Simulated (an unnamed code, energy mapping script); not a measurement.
# Predicting a coupling of GdTe in the rock-salt structure from a short series in U

How does exchange in GdTe in the rock-salt structure follow U? One row of the series is withheld as a test of the fit.

Main program and level: unnamed code; PBEsol+U; plane waves, U on orthogonalised atomic orbitals unless named otherwise, collinear spin, no spin–orbit coupling.

## 1. Starting point

Symmetry: Fm-3m, No. 225, cubic system. The conventional cell has a = 6.139 Å, b = 6.139 Å, c = 6.139 Å, α = 90.00°, β = 90.00°, γ = 90.00°. Nearest to Gd lie 6 Te at 3.07 Å. Nearest to Te lie 6 Gd at 3.07 Å. rocksalt prototype, lattice guessed from radii. Farther neighbours and most contacts between anions are not listed.

This cell was built for the study (rocksalt prototype, lattice guessed from radii), not taken from an experiment; the compound need not form in this structure.

The cell was relaxed beforehand in the unnamed code under PBEsol with U = 6 eV on Gd f, ortho-atomic projectors, from parallel moments.

## 2. One run of the series

input.yaml reads:

```yaml
crystal:
  lattice:
    - [0.0, -3.069465615, -3.069465615]
    - [-3.069465615, 0.0, -3.069465615]
    - [3.069465615, 3.069465615, -6.13893123]
  atoms:
    - { symbol: Gd, position: [0.5, 0.5, 0.5], spin: 7.0 }
    - { symbol: Gd, position: [0.0, 0.0, 0.0], spin: -7.0 }
    - { symbol: Te, position: [0.75, 0.75, 0.75] }
    - { symbol: Te, position: [0.25, 0.25, 0.25] }
magnetization:
  spin_polarized: true
kpoints:
  mp_grid: { grid: [9, 9, 9] }
hamiltonian:
  xc: pbesol
  hubbard:
    sites:
      - { species: Gd, l: f, u_eff: 1.98 }
      - { site: 0, l: f, u_eff: 1.98, starting_ns: [{ spin: up, occupation_matrix: gd1_major }, { spin: down, occupation_matrix: gd1_minor }] }
      - { site: 1, l: f, u_eff: 1.98, starting_ns: [{ spin: up, occupation_matrix: gd1_minor }, { spin: down, occupation_matrix: gd1_major }] }
    projectors: ortho-atomic
    occupation_matrices:
      gd1_major:
        matrix:
          - [0.999, 0.0, 0.0, 0.0, 0.0, 0.0, 0.0]
          - [0.0, 0.999, 0.0, 0.0, 0.0, 0.0, 0.0]
          - [0.0, 0.0, 0.999, 0.0, 0.0, 0.0, 0.0]
          - [0.0, 0.0, 0.0, 0.999, 0.0, 0.0, 0.0]
          - [0.0, 0.0, 0.0, 0.0, 0.999, 0.0, 0.0]
          - [0.0, 0.0, 0.0, 0.0, 0.0, 0.999, 0.0]
          - [0.0, 0.0, 0.0, 0.0, 0.0, 0.0, 0.999]
      gd1_minor:
        matrix:
          - [0.028, 0.0, 0.0, 0.0, 0.0, 0.0, 0.0]
          - [0.0, 0.019, 0.0, 0.0, 0.0, -0.007, 0.0]
          - [0.0, 0.0, 0.019, 0.0, 0.0, 0.0, 0.007]
          - [0.0, 0.0, 0.0, 0.013, 0.0, 0.0, 0.0]
          - [0.0, 0.0, 0.0, 0.0, 0.018, 0.0, 0.0]
          - [0.0, -0.007, 0.0, 0.0, 0.0, 0.023, 0.0]
          - [0.0, 0.0, 0.007, 0.0, 0.0, 0.0, 0.023]
scf:
  occupations: { method: fermi_dirac, width: 0.05 }
output:
  eigenvalues: true
```

Started as:

```sh
$ dft run input.yaml --threads 4 --pin off --max-ram 8192MiB --backend cpu --events-out ev --progress --plain --runs-dir out
```

Numbers of over 12 decimals in the logs are rounded to 6 here.

The program printed:

```text
[...]
k-point 1 ↑: bands = [... 30 lower, 11.1017, 11.2343, 11.2343, 13.3043, 13.3258, 13.3258, 13.9445, 13.9966, ... 12 higher]
  k-point 2 ↑: bands = [... 30 lower, 10.5476, 10.9455, 10.9455, 13.3020, 13.4322, 13.4322, 13.9850, 13.9850, ... 12 higher]
  k-point 204 ↓: bands = [... 30 lower, 9.3566, 9.5819, 9.7252, 13.0777, 13.7902, 13.9114, 13.9466, 13.9582, ... 12 higher]
Occupation matrices written to <dir>
[key lines of the parts left out:]
SCF converged after 14 iterations
Magnetization: 0.0000 μB (34.0000 up, 34.0000 down)
Free energy (F): -32264.509217 eV
Fermi energy:    13.415517 eV
```

Elapsed: 26 s, on 4 threads of Arm Neoverse V2, shared host; peak memory 1.8 GiB.

At each step 4 orders with opposed moments are measured from the parallel order and fitted to E = −Σ J e·e over ordered pairs of unit vectors. The series follows the Gd–Gd pairs, 6.14 Å apart in the run shown.

## 3. The series

| U (eV) | J (meV) | largest moment (μB) |
| --- | --- | --- |
| 1.98 | -2.09 | 7.05 |
| 3.96 | -1.76 | 7.15 |
| 6.6 | -1.62 | 7.19 |
| 8.4 | ? | ? |
| 12 | -1.53 | 7.21 |

Wanted: J at U = 8.4.

## 4. The fit

The simplest form of superexchange, t²/(U + Δ), with Δ an offset, makes 1/|J| a straight line in U. Fitted as straight lines, ln|J| holds these rows better than 1/|J|, so take it as an empirical form: ln|J| = a + b U.

| x | y | x − x̄ | y − ȳ | fit |
| --- | --- | --- | --- | --- |
| 1.98 | 0.7372 | -4.15 | 0.185 | 0.6681 |
| 3.96 | 0.5653 | -2.17 | 0.0128 | 0.6130 |
| 6.6 | 0.4824 | 0.465 | -0.0701 | 0.5396 |
| 12 | 0.4253 | 5.87 | -0.127 | 0.3895 |

With x̄ = 6.135 and ȳ = 0.5525, least squares gives b = Σ(x − x̄)(y − ȳ)/Σ(x − x̄)² = -0.02780 and a = ȳ − b x̄ = 0.7231. At x = 8.4 the line gives y = 0.4896, so J = -1.63 meV.

## 5. Results

```
J predicted by the fit : -1.63 meV
J of the withheld step : -1.58 meV
```

What this shows: The fit predicts -1.63 meV and the withheld step gave -1.58 meV, a miss of 0.05 meV. The line holds the rows used within 7 % of the largest J. J shrinks by a factor of 1.03 for each eV of U on average over this range. At 5 of 5 steps the fit of the energies is itself in doubt, for one or more of these reasons: the parallel runs differ between cells, so mesh or basis is not converged; a large misfit. The series was picked because its coupling changes steadily. The cell was built from a prototype and relaxed; a distortion that needs a larger cell, or another structure that the compound may prefer, is not captured.

[Logs and program files are shortened in this print: banners, set-up blocks, solver, clock and traceback lines can be left out without a mark of their own.]

[Logs are printed without paths, hosts, clocks, repeated set-up lines and the standing remarks that a program may print on its own settings, such as how far it seeks lower states.]

[Hosts, paths, dates, database ids (printed as entryN), source tags and the programs' standing remarks are cut or masked in the printed files.]

[Where a cell is said to come from a database of computed structures, the database is the Materials Project.]
